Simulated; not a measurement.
# HgO (model cell, started as zinc blende): phonon inputs changed, part 2 of 2

Aim: a phonon run on HgO (model cell, started as zinc blende) at the usual settings, then tests of other inputs against it.

DFT PBEsol, scalar-relativistic, plane waves, PAW.

So far, highest frequency on the path or at a solved wavevector (cm⁻¹): step 3 (response at finite wavevector) 407.

The structure was built from a prototype and need not be the compound's stable phase.

### Step 4. Test: three SCF iterations

The change under test: three SCF iterations. The ground state may not be reached. Against the base run the input also has no q mesh.

Contents of input.yaml:

```yaml
crystal:
  lattice:
    - [0.0, 2.5981114436, 2.5981114436]
    - [2.5981114436, 0.0, 2.5981114436]
    - [2.5981114436, 2.5981114436, 0.0]
  atoms:
    - { symbol: Hg, position: [0.0, 0.0, 0.0] }
    - { symbol: O, position: [0.25, 0.25, 0.25] }
kpoints:
  mp_grid: { grid: [12, 12, 12] }
hamiltonian:
  xc: pbesol
scf:
  occupations: { method: methfessel_paxton, width: 0.15 }
  max_iter: 3
output:
  eigenvalues: true
phonons:
  method: dfpt
```

Launch:

```
$ dft run input.yaml --threads 4 --pin off --max-ram 7168MiB --backend cpu --events-out ev --progress --plain --runs-dir out
```

Numbers of over 12 decimals in the logs are rounded to 6 here.

What it wrote:

```text
zone centre: on kpoints.mp_grid the ground state, and the responses unless they are solved on pairs of k-points, stand on 163 of the mesh's 1728 k-points, reduced under 8 symmetry operations, with k and −k counted as one. Each operation leaves every solved displacement unchanged or reverses it
Engine: dft, x86_64-unknown-linux-gnu
Pseudopotentials: kind: paw
Pseudopotential: Hg, paw, valence charge 20, recommended cutoff 420 eV (normal), Hg.paw
Pseudopotential: O, paw, valence charge 6, recommended cutoff 420 eV (normal), O.paw
Functional definition: PBEsol
  exchange = pbesol_x
  correlation = pbesol_c
Crystal: 2 atoms, lattice volume = 35.075 Å³
Basis set: ecut = 420 eV, 701 PW (Γ), exchange–correlation on 50×50×50 points (8 copies of the dense FFT grid, shifted against one another)
Bands: 17, of which v1, the nominal top of the filled ones, is band 13 counted from 1 (12 counted from 0)
Symmetry: 24 space group operations
k-points: 163 of 1728 (irreducible under 8 space group operations, time reversal used)
Non-local potential: Hg, projectors of the file, l = 0: 3, l = 1: 2, l = 2: 2, l = 3: 1
Non-local potential: O, projectors of the file, l = 0: 2, l = 1: 2, l = 2: 1
PAW form: soft (Blöchl's): semilocal exchange-correlation on the pseudo side does not see the compensation charge
PAW frozen core: Hg, regenerated for the run's functional, and the local potential with it (the file was generated under x = pbe(κ = 0.804, μ = 0.219515), c = pbe(β = 0.066725))
PAW frozen core: O, regenerated for the run's functional, and the local potential with it (the file was generated under x = pbe(κ = 0.804, μ = 0.219515), c = pbe(β = 0.066725))
PAW one-centre angular grid: Hg, 590 points (default); XC on 64 Gauss nodes
PAW one-centre angular grid: O, 110 points (default); XC on 64 Gauss nodes
Initial density: superposition of atomic densities (neutral atoms: chi_scale 0, normalization atom), corrected by the library's trained network
Initial wavefunctions: pseudopotential atomic-orbital guess
Functional: x = pbesol(κ = 0.804, μ = 0.123457), c = pbesol(β = 0.046)
SCF iter   1: F=—  HF=-14226.736371 eV  |F-HF|=—  |Δ(HF+E_count)|=         —  Δρ=1.60e-2  dr2=8.31e-2  ethr=1.77e-3  ⟨swp⟩=4.0  Hψ=26887  notcnv=0
preconditioner: auto → Kerker (q_TF=auto, 2.595 Å⁻¹)  [metal: Δε(μ)=0.021 eV  Ē_g=13.047 eV  σ=0.150 eV  W_gap=0.12  n_scr=14 (ndim 8)  ℏωp=26.6 eV  f_vac=0.118  D(μ)=0.21/eV (n_scr^D=0)]
SCF iter   2: F=—  HF=-14226.718218 eV  |F-HF|=—  |Δ(HF+E_count)|=   1.82e-2  S|Δr|=    0.00e0  Δρ=3.01e-3  dr2=1.43e-3  ethr=3.19e-4  ⟨swp⟩=3.3  Hψ=15505  notcnv=0
SCF iter   3: F=—  HF=-14226.718137 eV  |F-HF|=—  |Δ(HF+E_count)|=   8.05e-5  S|Δr|=    0.00e0  Δρ=1.38e-3  dr2=4.93e-4  ethr=5.50e-6  ⟨swp⟩=3.0  Hψ=12601  notcnv=0
Error: did not converge after 3 iterations: dr2 = 4.93e-4 (threshold 1.00e-11), under the density mixer `msr1`, which `scf.mixing.algorithm: auto` chose by the deck's other keys (type `scf.mixing.algorithm: msr1` to keep it); raise `scf.max_iter`, which need not help a stalled SCF, or adjust the mixing (`scf.mixing`) or, under a smearing, its width (`scf.occupations.width`, in either direction: another width is another result); this SCF holds its density and magnetisation to the symmetry operations that it keeps, and cannot end on a state that breaks one of them: if the state sought breaks one, re-run with `crystal.symmetry.detect: [rest of the remark cut]
```

Run time: 0.86 s. Hardware: 4 threads of AMD EPYC 9R45, shared host; peak memory 0.44 GiB.

No converged result was reached; the numbers in the log don't describe the system.

The fault put into the input: too few SCF iterations.

### Step 5. Test: response accuracy high

The change under test: response accuracy high. The key sets when the response loops end. Against the base run the input also has a 2×2×2 q mesh.

input.yaml, the sections that differ from step 4:

```yaml
scf:
  occupations: { method: methfessel_paxton, width: 0.15 }
phonons:
  method: dfpt
  qmesh: [2, 2, 2]
  temperatures: { t_max: 1000, t_step: 50 }
  qpath:
    path:
      - [[0.0, 0.0, 0.0], [-0.5, -0.5, 0.0], [-0.375, -0.375, 0.25]]
      - [[-0.375, 0.0, 0.375], [0.0, 0.0, 0.0], [0.0, 0.0, 0.5], [-0.5, -0.25, 0.25], [-0.5, -0.5, 0.0]]
    npoints: 10
  response_accuracy: high
# crystal, kpoints, hamiltonian, output: as in step 4
```

What it wrote:

```text
[...]
Crystal: 2 atoms, lattice volume = 35.075 Å³
Basis set: ecut = 420 eV, 701 PW (Γ), exchange–correlation on 50×50×50 points (8 copies of the dense FFT grid, shifted against one another)
Bands: 17, of which v1, the nominal top of the filled ones, is band 13 counted from 1 (12 counted from 0)
Symmetry: 24 space group operations
k-points: 72 of 1728 (time reversal used)
[...]
SCF iter   1: F=—  HF=-14226.734987 eV  |F-HF|=—  |Δ(HF+E_count)|=         —  Δρ=1.57e-2  dr2=8.03e-2  ethr=1.77e-3  ⟨swp⟩=5.2  Hψ=5530  notcnv=0
[...]
SCF iter  10: F=-14226.718239 eV  HF=-14226.718239 eV  |F-HF|=5.46e-12  |Δ(HF+E_count)|=  8.73e-11  S|Δr|=    0.00e0  Δρ=1.08e-7  dr2=4.02e-12  ethr=1.00e-12  ⟨swp⟩=4.0  Hψ=5602  notcnv=0
SCF 1 converged in 10 iterations: F = -14226.718239 eV  dr2 = 4.02e-12
[...]
SCF iter   4: F=-14226.718239 eV  HF=-14226.718239 eV  |F-HF|=5.46e-12  |Δ(HF+E_count)|=  3.64e-12  S|Δr|=    0.00e0  Δρ=4.31e-8  dr2=6.88e-13  ethr=1.00e-12  ⟨swp⟩=2.5  Hψ=2605  notcnv=0
SCF 2 converged in 4 iterations: F = -14226.718239 eV  dr2 = 6.88e-13
k-points: 280 of 1728 (irreducible under 4 space group operations, time reversal used)
[...]
SCF iter   5: F=-14226.718403 eV  HF=-14226.718403 eV  |F-HF|=3.64e-12  |Δ(HF+E_count)|=  5.46e-12  Δρ=1.35e-7  dr2=3.68e-12  ethr=1.00e-12  ⟨swp⟩=4.4  Hψ=14079  notcnv=0
[...]
SCF 3 converged in 5 iterations: F = -14226.718403 eV  dr2 = 3.68e-12
[...]
SCF converged after 10 iterations
[...]
Free energy (F): -14226.718239 eV
[...]
Internal energy: -14226.718892 eV  (E = F + TS)
E sigma→0 (E₀):  -14226.718402 eV
Entropy (-TS):   0.000654 eV (0.327 meV/atom)
Fermi energy:    9.576914 eV
[...]
--- Band table (eV; the first three rows and the last of 72) ---
  k-point 0: bands = [... 9 lower, 4.6067, 7.6015, 9.5666, 9.5666, 9.5666, 20.9296, 20.9296, 20.9296]
  k-point 1: bands = [... 9 lower, 4.6015, 7.6152, 9.5230, 9.5230, 9.5964, 20.0817, 20.9720, 20.9720]
  k-point 2: bands = [... 9 lower, 4.5957, 7.5002, 9.3977, 9.3977, 9.8078, 18.5942, 21.0623, 21.0623]
  k-point 71: bands = [... 9 lower, 5.3099, 5.6115, 6.8592, 7.9590, 14.2069, 15.9005, 17.9701, 18.3617]
[...]
ASR residual: 4.972e-5 → 0.000e0 eV/Å²; symmetrization residual: 1.834e-8 eV/Å²
  ASR residual per site (eV/Å²): 6.09e-6 4.97e-5
  Γ frequencies (cm⁻¹): 0.00 0.00 0.00 181.24 181.24 181.24
--- Phonons (arbitrary-q DFPT): 3 irreducible q on the 2×2×2 mesh ---
[...]
interpolated dispersion: 62 rows × 6 modes
[...]
```

The job ended after 19 s (4 threads; peak memory 0.95 GiB; 70 s of CPU time).

This step gave:

- sum-rule residual before enforcement: 4.97e-5 eV/Å²
- lowest frequency on the path: -19.65 cm⁻¹
- lowest mode on the q mesh (acoustic modes at Γ apart): 9.76 cm⁻¹

Frequencies (cm⁻¹) solved at each irreducible wavevector; negative means imaginary. Frequencies by wavevector, by row:

```
q in reciprocal lattice units  star  mode 1  mode 2  mode 3  mode 4  mode 5  mode 6
                        0 0 0     1       0       0       0   181.2   181.2   181.2
                     0 0 -0.5     4     9.8     9.8   109.4   284.2   284.2   406.7
                  0 -0.5 -0.5     3    19.6    19.6   117.2   345.6   345.6   396.3
```

Patterns of degenerate modes are one choice out of their space. Modes at Γ, with each element's share of the kinetic energy:

```csv
mode,frequency (cm⁻¹),symmetry,Hg %,O %
1,0.0,acoustic,93,7
2,0.0,acoustic,93,7
3,0.0,acoustic,93,7
4,181.2,T2,7,93
5,181.2,T2,7,93
6,181.2,T2,7,93
```

With response accuracy high the modes at Γ move by less than 0.1 cm⁻¹.

### Step 6. Test: Gaussian smearing 0.01 eV

The change under test: Gaussian smearing 0.01 eV. Smearing changes how the states near the Fermi level or the gap screen a displacement. Against the base run the input also has a 2×2×2 q mesh.

input.yaml, as its differences from that of step 5:

```diff
@@ -13,3 +13,3 @@
 scf:
-  occupations: { method: methfessel_paxton, width: 0.15 }
+  occupations: { method: gaussian, width: 0.01 }
 output:
@@ -25,2 +25 @@
     npoints: 10
-  response_accuracy: high
```

What it wrote:

```text
[...]
Crystal: 2 atoms, lattice volume = 35.075 Å³
Basis set: ecut = 420 eV, 701 PW (Γ), exchange–correlation on 50×50×50 points (8 copies of the dense FFT grid, shifted against one another)
Bands: 17, of which v1, the nominal top of the filled ones, is band 13 counted from 1 (12 counted from 0)
Symmetry: 24 space group operations
k-points: 72 of 1728 (time reversal used)
[...]
SCF iter   1: F=—  HF=-14226.735124 eV  |F-HF|=—  |Δ(HF+E_count)|=         —  Δρ=1.57e-2  dr2=8.02e-2  ethr=1.77e-3  ⟨swp⟩=5.3  Hψ=5788  notcnv=0
[...]
SCF iter   8: F=-14226.718412 eV  HF=-14226.718412 eV  |F-HF|=3.64e-12  |Δ(HF+E_count)|=  2.11e-10  Δρ=2.16e-7  dr2=6.94e-12  ethr=1.00e-12  ⟨swp⟩=5.7  Hψ=5089  notcnv=0
SCF 1 converged in 8 iterations: F = -14226.718412 eV  dr2 = 6.94e-12
[...]
SCF iter   4: F=-14226.718412 eV  HF=-14226.718412 eV  |F-HF|=1.09e-11  |Δ(HF+E_count)|=  9.09e-12  Δρ=6.43e-8  dr2=1.15e-12  ethr=1.00e-12  ⟨swp⟩=1.1  Hψ=2743  notcnv=0
SCF 2 converged in 4 iterations: F = -14226.718412 eV  dr2 = 1.15e-12
k-points: 280 of 1728 (irreducible under 4 space group operations, time reversal used)
[...]
SCF iter   3: F=-14226.718403 eV  HF=-14226.718403 eV  |F-HF|=3.64e-12  |Δ(HF+E_count)|=  5.46e-12  Δρ=1.08e-7  dr2=1.95e-12  ethr=1.00e-12  ⟨swp⟩=1.0  Hψ=10640  notcnv=0
[...]
SCF 3 converged in 3 iterations: F = -14226.718403 eV  dr2 = 1.95e-12
[...]
SCF converged after 8 iterations
Free energy (F): -14226.718412 eV
[...]
Internal energy: -14226.718403 eV  (E = F + TS)
E sigma→0 (E₀):  -14226.718407 eV
Entropy (-TS):   -0.000009 eV (-0.004 meV/atom)
Fermi energy:    9.569829 eV
[...]
--- Band table (eV; the first three rows and the last of 72) ---
  k-point 0: bands = [... 9 lower, 4.6069, 7.6016, 9.5668, 9.5668, 9.5668, 20.9296, 20.9296, 20.9296]
  k-point 1: bands = [... 9 lower, 4.6017, 7.6153, 9.5232, 9.5232, 9.5966, 20.0818, 20.9721, 20.9721]
  k-point 2: bands = [... 9 lower, 4.5959, 7.5003, 9.3979, 9.3979, 9.8079, 18.5943, 21.0623, 21.0623]
  k-point 71: bands = [... 9 lower, 5.3101, 5.6117, 6.8594, 7.9592, 14.2070, 15.9006, 17.9702, 18.3618]
[...]
ASR residual: 1.700e-4 → 0.000e0 eV/Å²; symmetrization residual: 2.160e-6 eV/Å²
  ASR residual per site (eV/Å²): 1.70e-4 1.01e-4
  Γ frequencies (cm⁻¹): 0.00 0.00 0.00 174.07 174.07 174.07
--- Phonons (arbitrary-q DFPT): 3 irreducible q on the 2×2×2 mesh ---
[...]
interpolated dispersion: 62 rows × 6 modes
[...]
```

Elapsed: 16 s, on 4 threads; peak memory 0.95 GiB.

Numbers from this step:

```
sum-rule residual before enforcement                    : 1.70e-4 eV/Å²
lowest frequency on the path                            : -21.90 cm⁻¹
highest optical mode at the zone centre (no LO-TO term) : 174.1 cm⁻¹
lowest optical zone-centre mode                         : 174.1 cm⁻¹
lowest mode on the q mesh (acoustic modes at Γ apart)   : 9.61 cm⁻¹
```

Frequencies (cm⁻¹) solved at each irreducible wavevector; negative means imaginary. Frequencies by wavevector, by row:

| q in reciprocal lattice units | star | mode 1 | mode 2 | mode 3 | mode 4 | mode 5 | mode 6 |
| --- | --- | --- | --- | --- | --- | --- | --- |
| 0 0 0 | 1 | 0 | 0 | 0 | 174.1 | 174.1 | 174.1 |
| 0 0 -0.5 | 4 | 9.6 | 9.6 | 109.3 | 284.1 | 284.1 | 406.7 |
| 0 -0.5 -0.5 | 3 | 19.5 | 19.5 | 117.2 | 345.6 | 345.6 | 396.3 |

Patterns of degenerate modes are one choice out of their space. The modes at Γ (shares of kinetic energy by element, %):

```
mode  frequency (cm⁻¹)  symmetry  Hg %  O %
   1               0.0  acoustic    93    7
   2               0.0  acoustic    93    7
   3               0.0  acoustic    93    7
   4             174.1        T2     7   93
   5             174.1        T2     7   93
   6             174.1        T2     7   93
```

With Gaussian smearing 0.01 eV the modes at Γ move by up to 7.2 cm⁻¹.

### Step 7. Summary of results

```json
{"highest optical mode at the zone centre (no LO-TO term), base": "181 cm⁻¹", "lowest optical zone-centre mode, base": "181 cm⁻¹", "highest optical mode at the zone centre (no LO-TO term), response accuracy high": "181 cm⁻¹", "lowest optical zone-centre mode, response accuracy high": "181 cm⁻¹", "highest optical mode at the zone centre (no LO-TO term), Gaussian smearing 0.01 eV": "174 cm⁻¹", "lowest optical zone-centre mode, Gaussian smearing 0.01 eV": "174 cm⁻¹"}
```

What this shows: Of the tests that ran, the largest move (7.2 cm⁻¹) comes with Gaussian smearing 0.01 eV. With three SCF iterations the run did not converge: too few SCF iterations. With response accuracy high the modes at Γ move by less than 0.1 cm⁻¹. With Gaussian smearing 0.01 eV the modes at Γ move by up to 7.2 cm⁻¹. With no gap, or one that is small against the smearing, the frequencies hang on the k mesh and the smearing, most of all near Kohn anomalies. A semilocal functional can close a gap that the real compound would have, so the metallic treatment may be an artefact of the level. Spin-orbit coupling is left out, which can matter for the heavy elements here. The starting cell was built on a prototype and not taken from a measurement, so the phase need not exist. These are harmonic frequencies at zero temperature: anharmonic shifts, linewidths and thermal expansion are left out.

[Logs are printed without paths, hosts, clocks, repeated set-up lines and the standing remarks that a program may print on its own settings, such as how far it seeks lower states.]

[Hosts, paths, dates, database ids (printed as entryN), source tags and the programs' standing remarks are cut or masked in the printed files.]
